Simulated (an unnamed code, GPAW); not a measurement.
**STM contrast on 1T-VSe2 under blue phosphorene, AA**

What would a tunnelling microscope show on 1T-VSe2 under blue phosphorene, AA?

Calculated with GPAW 26.7.0 and the unnamed code; unnamed-code plane waves; layer without images along its normal, relaxation of atoms and in-plane cell, with D3(BJ) dispersion, in the first sound run; inputs show where later runs differ.

**1. Set-up**

The cell holds 5 atoms: 2 Se, 1 V and 2 P. Its edges and angles: a = 3.305 Å, b = 3.305 Å, c = 25.882 Å, α = 90.0°, β = 90.0°, γ = 120.0°. Regions: layer 1: 1T-VSe2, 3 atoms (2 Se and 1 V); layer 2: blue phosphorene, 2 atoms (2 P). Vacuum lies along c.

Coordinates:

```cif
data_structure
_symmetry_space_group_name_H-M 'P 1'
_symmetry_Int_Tables_number 1
_cell_length_a 3.3050
_cell_length_b 3.3050
_cell_length_c 25.8818
_cell_angle_alpha 90.000
_cell_angle_beta 90.000
_cell_angle_gamma 120.000
_cell_volume 244.83
loop_
_atom_site_label
_atom_site_type_symbol
_atom_site_fract_x
_atom_site_fract_y
_atom_site_fract_z
_atom_site_occupancy
Se1 Se 0.66667 0.33333 0.34774 1
V2 V 0.00000 0.00000 0.41519 1
Se3 Se 0.33333 0.66667 0.48265 1
P4 P 0.66667 0.33333 0.60435 1
P5 P 0.33333 0.66667 0.65226 1
```

**2. Relaxing the atoms**

Forces are removed first; all later runs use this geometry.

The input, input.yaml:

```yaml
crystal:
  lattice:
    - [3.305, 0.0, 0.0]
    - [-1.6525, 2.8622139595, 0.0]
    - [0.0, 0.0, 25.881766887]
  atoms:
    - { symbol: Se, position: [0.6666666667, 0.3333333333, 0.3477351465] }
    - { symbol: V, position: [0.0, 0.0, 0.4151912615], spin: 1.0 }
    - { symbol: Se, position: [0.3333333333, 0.6666666667, 0.4826473765] }
    - { symbol: P, position: [0.6666666667, 0.3333333333, 0.6043546778] }
    - { symbol: P, position: [0.3333333333, 0.6666666667, 0.6522648535] }
  periodic: [true, true, false]
magnetization:
  spin_polarized: true
kpoints:
  mp_grid: { grid: [12, 12, 1] }
hamiltonian:
  xc: pbe
  dispersion: d3bj
scf:
  occupations: { method: fermi_dirac, width: 0.05 }
relax:
  f_tol: 0.01
  max_steps: 90
  cell: {}
```

Command:

```console
dft run input.yaml --threads 4 --pin off --max-ram 8192MiB --backend cpu --events-out ev --progress --plain --runs-dir out
```

Numbers of over 12 decimals in the logs are rounded to 6 here.

Log:

```text
Warning: crystal.periodic: the lattice vector that does not repeat stood 0.000° off the slab's normal, 25.882 Å along it as the deck builds it. The run solves the slab on a vector along the normal, 39.564 Å long, with every atom where it was (on the deck's vector they left 18.00 Å outside them, and the widest stretch free of ions among them is 3.15 Å). A fractional position that the run reports is one of the run's ce [...]
crystal.periodic: the lattice vector that does not repeat stood 0.000° off the slab's normal, 25.882 Å along it as the deck builds it. The run solves the slab on a vector along the normal, 39.564 Å long, with every atom where it was (on the deck's vector they left 18.00 Å outside them, and the widest stretch free of ions among them is 3.15 Å). A fractional position that the run reports is one of the run's cell, which [...]
Engine: dft, x86_64-unknown-linux-gnu
Pseudopotentials: kind: paw
Pseudopotential: Se, paw, valence charge 16, recommended cutoff 420 eV (normal), Se.paw
Pseudopotential: V, paw, valence charge 13, recommended cutoff 420 eV (normal), V.paw
Pseudopotential: P, paw, valence charge 5, recommended cutoff 420 eV (normal), P.paw
Functional definition: PBE
  parameter kappa = 0.804
  parameter beta = 0.066725
  exchange = pbe_x(kappa = kappa, mu = beta*pi^2/3)
  correlation = pbe_c(beta = beta)
Crystal: 5 atoms, lattice volume = 374.256 Å³
Basis set: ecut = 420 eV, 7453 PW (Γ), exchange–correlation on 48×48×540 points (8 copies of the dense FFT grid, shifted against one another)
Bands: 34, of which v1, the nominal top of the filled ones, is band 28 counted from 1 (27 counted from 0)
Symmetry: 6 space group operations
Space group: P3m1 (ITA 156), of the structure as read, at distance tolerance 7.2e-5 Å
Magnetic group: BNS 156.49 (UNI 1279), of the structure as read, at distance tolerance 7.2e-5 Å
k-points: 19 of 144 (time reversal used)
Non-local potential: Se, projectors of the file, l = 0: 2, l = 1: 2, l = 2: 3, l = 3: 1
Non-local potential: V, projectors of the file, l = 0: 3, l = 1: 2, l = 2: 3, l = 3: 1
Non-local potential: P, projectors of the file, l = 0: 2, l = 1: 2, l = 2: 2
PAW form: soft (Blöchl's): semilocal exchange-correlation on the pseudo side does not see the compensation charge
PAW one-centre angular grid: Se, 590 points (default); XC on 64 Gauss nodes
PAW one-centre angular grid: V, 590 points (default); XC on 64 Gauss nodes
PAW one-centre angular grid: P, 110 points (default); XC on 64 Gauss nodes
Starting moments: Σ|m| = 1 μB on 1 of 5 sites
Initial wavefunctions: pseudopotential atomic-orbital guess
Functional: x = pbe(κ = 0.804, μ = 0.219515), c = pbe(β = 0.066725)
SCF iter   1: F=—  HF=-15365.919680 eV  |F-HF|=—  |Δ(HF+E_count)|=         —  Δρ=1.18e-2 (↑1.18e-2 ↓9.46e-3)  dr2=2.04e0  dr2_m=3.13e-2  M=0.707 μB ∫|m|=0.989 μB  β_m=0.30  ethr=3.10e-3  ⟨swp⟩=13.7  Hψ=8305  notcnv=0
Mixer restart at iter 1: flushing history
preconditioner: auto → LDOS  [metal: Δε(μ)=0.082 eV  Ē_g=7.632 eV  σ=0.050 eV  W_gap=0.38  n_scr=24 (ndim 8)  ℏωp=10.0 eV  f_vac=0.700  D(μ)=1.19/eV (n_scr^D=8)]
spin=Collinear: LDOS preconditioning applied to the charge; magnetization (m = ρ↑ − ρ↓) channel mixes plain (no charge-response kernel on spin).
SCF iter   2: F=—  HF=-15365.383647 eV  |F-HF|=—  |Δ(HF+E_count)|=   5.36e-1  Δρ=6.80e-3 (↑6.80e-3 ↓5.93e-3)  dr2=5.04e-1  dr2_m=1.27e-2  M=0.716 μB ∫|m|=1.002 μB  β_m=0.44  ethr=3.10e-3  ⟨swp⟩=2.7  Hψ=2261  notcnv=0  defer=15
SCF iter   3: F=—  HF=-15365.293526 eV  |F-HF|=—  |Δ(HF+E_count)|=   9.01e-2  Δρ=2.17e-3 (↑2.04e-3 ↓2.17e-3)  dr2=4.43e-2  dr2_m=2.17e-3  M=0.718 μB ∫|m|=1.012 μB  β_m=0.57  ethr=9.17e-4  ⟨swp⟩=3.2  Hψ=2500  notcnv=0  defer=18
SCF iter   4: F=—  HF=-15365.324957 eV  |F-HF|=—  |Δ(HF+E_count)|=         —  Δρ=9.24e-4 (↑9.24e-4 ↓9.20e-4)  dr2=6.75e-2  dr2_m=8.36e-4  M=0.704 μB ∫|m|=0.988 μB  β_m=0.57  ethr=8.05e-5  ⟨swp⟩=3.8  Hψ=2921  notcnv=0  defer=11
SCF iter   5: F=—  HF=-15365.343458 eV  |F-HF|=—  |Δ(HF+E_count)|=   1.85e-2  Δρ=1.20e-3 (↑1.20e-3 ↓1.20e-3)  dr2=1.91e-1  dr2_m=3.24e-5  M=0.713 μB ∫|m|=0.999 μB  β_m=0.39  ethr=8.05e-5  ⟨swp⟩=4.4  Hψ=2634  notcnv=0  defer=12  recentre
SCF iter   6: F=—  HF=-15365.318868 eV  |F-HF|=—  |Δ(HF+E_count)|=   2.46e-2  Δρ=3.47e-4 (↑2.89e-4 ↓3.47e-4)  dr2=3.84e-3  dr2_m=1.49e-4  M=0.709 μB ∫|m|=0.994 μB  β_m=0.54  ethr=8.05e-5  ⟨swp⟩=3.8  Hψ=2498  notcnv=0  defer=9
SCF iter   7: F=—  HF=-15365.318989 eV  |F-HF|=—  |Δ(HF+E_count)|=   1.21e-4  Δρ=7.36e-5 (↑5.04e-5 ↓7.36e-5)  dr2=4.76e-5  dr2_m=6.18e-6  M=0.713 μB ∫|m|=0.999 μB  β_m=0.65  ethr=6.98e-6  ⟨swp⟩=2.8  Hψ=1934  notcnv=0  defer=9
SCF iter   8: F=—  HF=-15365.319032 eV  |F-HF|=—  |Δ(HF+E_count)|=   4.25e-5  Δρ=2.79e-5 (↑2.59e-5 ↓2.79e-5)  dr2=2.87e-6  dr2_m=2.13e-6  M=0.715 μB ∫|m|=1.001 μB  β_m=0.73  ethr=8.65e-8  ⟨swp⟩=3.1  Hψ=2640  notcnv=0  defer=9
SCF iter   9: F=—  HF=-15365.319034 eV  |F-HF|=—  |Δ(HF+E_count)|=   2.39e-6  Δρ=1.90e-5 (↑1.90e-5 ↓1.40e-5)  dr2=6.33e-7  dr2_m=8.64e-7  M=0.715 μB ∫|m|=1.002 μB  β_m=0.79  ethr=5.22e-9  ⟨swp⟩=3.1  Hψ=2723  notcnv=0  defer=9
SCF iter  10: F=—  HF=-15365.319034 eV  |F-HF|=—  |Δ(HF+E_count)|=   2.49e-8  Δρ=6.60e-6 (↑5.86e-6 ↓6.60e-6)  dr2=1.65e-7  dr2_m=1.15e-7  M=0.716 μB ∫|m|=1.003 μB  β_m=0.81  ethr=1.15e-9  ⟨swp⟩=2.9  Hψ=2746  notcnv=0  defer=9
SCF iter  11: F=—  HF=-15365.319034 eV  |F-HF|=—  |Δ(HF+E_count)|=   6.07e-8  Δρ=1.56e-6 (↑1.37e-6 ↓1.56e-6)  dr2=5.09e-8  dr2_m=2.36e-9  M=0.716 μB ∫|m|=1.004 μB  β_m=0.74  ethr=2.99e-10  ⟨swp⟩=3.0  Hψ=2645  notcnv=0  defer=9
SCF iter  12: F=-15365.319034 eV  HF=-15365.319034 eV  |F-HF|=2.46e-8  |Δ(HF+E_count)|=   2.88e-8  Δρ=1.40e-6 (↑1.40e-6 ↓4.90e-7)  dr2=1.31e-8  dr2_m=1.16e-9  M=0.716 μB ∫|m|=1.004 μB  ethr=9.25e-11  ⟨swp⟩=3.6  Hψ=5401  notcnv=0
SCF 1 converged in 12 iterations: F = -15365.319034 eV  dr2 = 1.31e-8
  greatest PAW one-centre occupation: 1.000 electrons in one spin orbital (limit 2), on the Se atom at site 2 (counted from 0), in its partial waves of l = 2
relax step   1: F+E_penalty+E_count = -15365.31903422 eV  Δ(F+E_penalty+E_count) = +0.000e0 eV  max|allowed force component| = 1.676e0 eV/Å  Δτ_max = 0.0000 Å  P = -5.014 N/m  Ω = 374.256 Å³  fix = [c, alpha, beta]  reactions: c -0.000 N/m  (12 SCF iters, dr2 threshold 1.00e-7 eV, accepted)
Crystal: 5 atoms, lattice volume = 371.180 Å³
Basis set: ecut = 420 eV, 7393 PW (Γ), exchange–correlation on 48×48×540 points (8 copies of the dense FFT grid, shifted against one another)
Initial density: handed on by an earlier stage of this run
[...]
SCF 3 converged in 10 iterations: F = -15365.648626 eV  dr2 = 2.07e-8
relax step   3: F+E_penalty+E_count = -15365.64862610 eV  Δ(F+E_penalty+E_count) = -4.121e-2 eV  max|allowed force component| = 2.022e-1 eV/Å  Δτ_max = 0.1962 Å  P = -0.224 N/m  Ω = 366.726 Å³  energy of the carried Pulay correction = +2.785e-4 eV  fix = [c, alpha, beta]  reactions: c -0.000 N/m  (10 SCF iters, dr2 threshold 5.00e-7 eV, accepted)
[...]
relax step   4: F+E_penalty+E_count = -15365.64955463 eV  Δ(F+E_penalty+E_count) = -9.285e-4 eV  max|allowed force component| = 1.346e-1 eV/Å  Δτ_max = 0.1779 Å  P = +0.182 N/m  Ω = 367.306 Å³  energy of the carried Pulay correction = +2.568e-4 eV  fix = [c, alpha, beta]  reactions: c +0.000 N/m  (12 SCF iters, dr2 threshold 5.00e-7 eV, accepted)
[...]
relax step   5: F+E_penalty+E_count = -15365.65431380 eV  Δ(F+E_penalty+E_count) = -4.759e-3 eV  max|allowed force component| = 3.111e-2 eV/Å  Δτ_max = 0.0988 Å  P = -0.062 N/m  Ω = 367.736 Å³  energy of the carried Pulay correction = +2.408e-4 eV  fix = [c, alpha, beta]  reactions: c -0.000 N/m  (13 SCF iters, dr2 threshold 5.00e-7 eV, accepted)
[...]
relax step   6: F+E_penalty+E_count = -15365.65458141 eV  Δ(F+E_penalty+E_count) = -2.676e-4 eV  max|allowed force component| = 1.394e-2 eV/Å  Δτ_max = 0.0153 Å  P = +0.000 N/m  Ω = 367.494 Å³  energy of the carried Pulay correction = +2.498e-4 eV  fix = [c, alpha, beta]  reactions: c +0.000 N/m  (10 SCF iters, dr2 threshold 6.05e-8 eV, accepted)
[...]
relax step   7: F+E_penalty+E_count = -15365.65460012 eV  Δ(F+E_penalty+E_count) = -1.871e-5 eV  max|allowed force component| = 7.193e-4 eV/Å  Δτ_max = 0.0041 Å  P = +0.002 N/m  Ω = 367.519 Å³  energy of the carried Pulay correction = +2.489e-4 eV  fix = [c, alpha, beta]  reactions: c +0.000 N/m  (9 SCF iters, dr2 threshold 1.21e-8 eV, accepted)
Initial wavefunctions: pseudopotential atomic-orbital guess (no wavefunctions were taken with the density)
iter 1 solved again at ethr=3.77e-7 eV; its pass at ethr=3.10e-3 eV (dr2=2.07e-4 eV) is discarded
SCF iter   1: F=—  HF=-15365.654408 eV  |F-HF|=—  |Δ(HF+E_count)|=         —  Δρ=4.79e-6 (↑4.72e-6 ↓4.79e-6)  dr2=1.57e-7  dr2_m=3.02e-10  M=0.274 μB ∫|m|=0.387 μB  β_m=0.65  ethr=3.77e-7  ⟨swp⟩=5.5  Hψ=13405  notcnv=0
eigensolver tolerance schedule: the retry pair's looser diagonalisation over-reported the residual by 1323.35 of it (diagonalisation noise at 0.19 of the residual, at the tolerance the schedule requests for it); recorded, not acted on — ethr = c·dr2/N_el stays at c = 1.0e-1
preconditioner: auto → LDOS  [metal: Δε(μ)=0.039 eV  Ē_g=7.727 eV  σ=0.050 eV  W_gap=0.19  n_scr=20 (ndim 8)  ℏωp=10.1 eV  f_vac=0.721  D(μ)=2.26/eV (n_scr^D=12)]
spin=Collinear: LDOS preconditioning applied to the charge; magnetization (m = ρ↑ − ρ↓) channel mixes plain (no charge-response kernel on spin).
SCF iter   2: F=—  HF=-15365.654342 eV  |F-HF|=—  |Δ(HF+E_count)|=   6.63e-5  Δρ=2.90e-6 (↑2.90e-6 ↓2.40e-6)  dr2=7.38e-8  dr2_m=4.95e-10  M=0.274 μB ∫|m|=0.387 μB  β_m=0.49  ethr=2.85e-10  ⟨swp⟩=4.8  Hψ=3806  notcnv=0
SCF iter   3: F=—  HF=-15365.654342 eV  |F-HF|=—  |Δ(HF+E_count)|=   8.66e-9  Δρ=1.21e-6 (↑1.21e-6 ↓1.08e-6)  dr2=1.46e-8  dr2_m=7.70e-11  M=0.274 μB ∫|m|=0.387 μB  β_m=0.58  ethr=1.34e-10  ⟨swp⟩=3.2  Hψ=2415  notcnv=0
SCF iter   4: F=—  HF=-15365.654342 eV  |F-HF|=—  |Δ(HF+E_count)|=   2.58e-8  Δρ=2.15e-7 (↑2.15e-7 ↓1.93e-7)  dr2=7.20e-10  dr2_m=3.05e-11  M=0.274 μB ∫|m|=0.387 μB  β_m=0.59  ethr=2.65e-11  ⟨swp⟩=2.5  Hψ=1985  notcnv=0
SCF iter   5: F=—  HF=-15365.654342 eV  |F-HF|=—  |Δ(HF+E_count)|=   1.04e-8  Δρ=1.44e-7 (↑1.44e-7 ↓1.34e-7)  dr2=2.92e-10  dr2_m=3.91e-11  M=0.274 μB ∫|m|=0.387 μB  β_m=0.58  ethr=1.31e-12  ⟨swp⟩=3.1  Hψ=2282  notcnv=0
SCF iter   6: F=—  HF=-15365.654342 eV  |F-HF|=—  |Δ(HF+E_count)|=   3.07e-9  Δρ=1.33e-7 (↑1.33e-7 ↓1.22e-7)  dr2=3.79e-11  dr2_m=5.05e-11  M=0.274 μB ∫|m|=0.387 μB  β_m=0.77  ethr=1.00e-12  ⟨swp⟩=2.6  Hψ=1801  notcnv=0
SCF iter   7: F=—  HF=-15365.654342 eV  |F-HF|=—  |Δ(HF+E_count)|=   1.00e-9  Δρ=1.08e-7 (↑1.08e-7 ↓9.46e-8)  dr2=5.87e-12  dr2_m=3.39e-11  M=0.274 μB ∫|m|=0.387 μB  β_m=0.89  ethr=1.00e-12  ⟨swp⟩=1.6  Hψ=1491  notcnv=0
SCF iter   8: F=-15365.654342 eV  HF=-15365.654342 eV  |F-HF|=6.69e-10  |Δ(HF+E_count)|=  2.91e-11  Δρ=3.35e-8 (↑3.30e-8 ↓3.35e-8)  dr2=1.26e-11  dr2_m=2.14e-12  M=0.274 μB ∫|m|=0.387 μB  ethr=1.00e-12  ⟨swp⟩=7.1  Hψ=7405  notcnv=0
SCF 8 converged in 8 iterations: F = -15365.654342 eV  dr2 = 1.26e-11
relax step   8: F+E_penalty+E_count = -15365.65434160 eV  Δ(F+E_penalty+E_count) = +2.585e-4 eV  max|allowed force component| = 7.951e-4 eV/Å  Δτ_max = 0.0000 Å  P = +0.003 N/m  Ω = 367.519 Å³  fix = [c, alpha, beta]  reactions: c +0.000 N/m  stress off target by 2.50e-3 N/m on what of the cell is left free  SCF on the basis re-selected at this cell (its energy is not comparable with the rows above)  (8 SCF iters)
basis re-selected at this cell: Δ(F+E_penalty+E_count) = +2.585e-4 eV, ΔP = +0.000 N/m vs the last step (what re-selecting the basis moved, of the pressure what is left beyond the Pulay correction that the steps carried, after the strain that the cell walked since its last selection, with what the two solves' SCF thresholds leave and, on support functions, any second-order correction that the steps lacked; it is no m [...]
SCF converged after 8 iterations
Magnetization: 0.2743 μB (27.6372 up, 27.3628 down)
Absolute magnetization: 0.3851 μB (∫|ρ↑−ρ↓|, with the PAW one-centre terms)
Spin contamination: 0.0060 ħ² per cell (⟨S²⟩ above its minimum at these occupations)
Per-site moments (μB) at R_I (Å): [(-0.022082, 1.022081), (0.270455, 1.014543), (-0.012908, 1.014543), (0.00141811, 0.932394), (0.000725387, 0.932394)]
Free energy (F): -15365.654342 eV
Harris-Foulkes:  -15365.654342 eV  (|F-HF|=6.69e-10)
Internal energy: -15365.635790 eV  (E = F + TS)
E sigma→0 (E₀):  -15365.645066 eV
Entropy (-TS):   -0.018552 eV (-3.710 meV/atom)
Fermi energy:    -4.836461 eV
--- Per-component energies (eV) ---
  E_band       = -1739.252308
  E_kinetic    = 714.028448
  E_local      = -219968.163693  (includes V_loc(G=0)·N_el)
  E_nonlocal   = -1168.861058
  E_hartree    = 109471.140550
  E_xc         = -462.099648
  E_vxc        = -483.622491  (∫ρ·V_xc dr)
  E_paw        = -6073.992370  (= ΣΔE_a)
  E_vpaw       = 225.086756  (= ΣTr[D̂ρ^β])
  E_aug_tail   = -0.000911  (compensation charges beyond the density's cutoff)
  E_ewald      = 102124.069922
  E_disp       = -1.757030  (pairwise vdW)
  E_smearing   = -0.018552  (= −TS)
  E_closure    = 0.000000  (closes the sum)
  Σ components = -15365.654342   (vs F -15365.654342, Δ=0.00e0)
--- Forces (eV/Å), atoms counted from 1 ---
  atom   1  Se     0.00000000    -0.00000000     0.00034291
  atom   2  V     -0.00000000     0.00000000    -0.00022733
  atom   3  Se     0.00000000     0.00000000     0.00079495
  atom   4  P      0.00000000    -0.00000000    -0.00074586
  atom   5  P     -0.00000000     0.00000000    -0.00016527
  max |Σ_I F_I| component: 5.97e-7 eV/Å
--- 2D stress c σ (N/m, compression-positive) ---
        0.002502      -0.000000       0.000000
       -0.000000       0.002502       0.000000
        0.000000       0.000000       0.000000
  P = ½ c Tr σ = 0.0025 N/m
--- Relaxed structure (7 steps of the walk, 7 accepted, 1 SCFs on fresh bases) ---
  F+E_penalty+E_count = -15365.65434160 eV   max|allowed force component| = 7.951e-4 eV/Å   (the final SCF, on the basis selected at the relaxed cell)
  cell:  # Å, volume = 367.5194 Å³
    - [3.275120, 0, 0]
    - [-1.637560, 2.836337, 0]
    - [0, 0, 39.563534]
  atoms:
    - { symbol: Se, position: [0.666667, 0.333333, 0.236426] }
    - { symbol: V, position: [4.684072954519455e-18, 0, 0.276897] }
    - { symbol: Se, position: [0.333333, 0.666667, 0.316651] }
    - { symbol: P, position: [0.666667, 0.333333, 0.387807] }
    - { symbol: P, position: [0.333333, 0.666667, 0.419110] }
```

Elapsed: 96 s, on 4 threads of Intel Xeon Platinum 8375C at 2.90GHz (Ice Lake), shared host; peak memory 1 GiB; 6.1 min of CPU time.

The steps of the relaxation:

```
step  energy less that of the first step (eV)  largest force component (eV/Å)  volume (Å³)
   1                                   0.0000                          1.6756       374.26
   2                                  -0.2884                          0.3987       371.18
   3                                  -0.3296                          0.2022       366.73
   4                                  -0.3305                          0.1346       367.31
   5                                  -0.3353                          0.0311       367.74
   6                                  -0.3355                          0.0139       367.49
   7                                  -0.3356                          0.0007       367.52
  8*                                  -0.3353                          0.0008       367.52
```

Relaxation steps marked * repeat the geometry before them on a plane-wave basis chosen anew for their cell, so energy and pressure can jump there.

Forces are held to the 6 operations that the run works with; a distortion that breaks them can't arise in this run.

```
cell as run  before  after  change
      a (Å)   3.305  3.275  -0.9 %
      b (Å)   3.305  3.275  -0.9 %
```

The atoms that moved most (Å, along periodic axes as changes of fractional coordinates times the final cell, across vacuum about the mean position):

```
atom     dx     dy      dz  length
 Se1  0.000  0.000   0.354   0.354
  P5  0.000  0.000  -0.300   0.300
  P4  0.000  0.000  -0.299   0.299
  V2  0.000  0.000   0.209   0.209
 Se3  0.000  0.000   0.036   0.036
```

The relaxed structure:

```xyz
5
Lattice="3.2751 0.0000 0.0000 -1.6376 2.8363 0.0000 0.0000 0.0000 39.5635" Properties=species:S:1:pos:R:3
Se    1.6376    0.9454    9.3538
V     0.0000    0.0000   10.9550
Se    0.0000    1.8909   12.5278
P     1.6376    0.9454   15.3430
P     0.0000    1.8909   16.5815
```

Numbers from this step:

| Quantity | Value |
| --- | --- |
| free energy | -15365.6543 eV |
| smearing term TS | 0.01855 eV |
| magnetization | 0.2743 μB |
| absolute magnetization | 0.3851 μB |
| site moments | -0.02208, 0.2705, -0.01291, 0.001418, 7.25e-4 μB |
| symmetry operations | 6 |

Site moment by atom:

```
atom  site moment (μB)
 Se1            -0.022
  V2             0.270
 Se3            -0.013
  P4             0.001
  P5             0.001
```

The relaxation lowered the energy of the cell by 0.335 eV.

[end of part 1 of 3]

[Logs are printed without paths, hosts, clocks, repeated set-up lines and the standing remarks that a program may print on its own settings, such as how far it seeks lower states.]

[Hosts, paths, dates, database ids (printed as entryN), source tags and the programs' standing remarks are cut or masked in the printed files.]
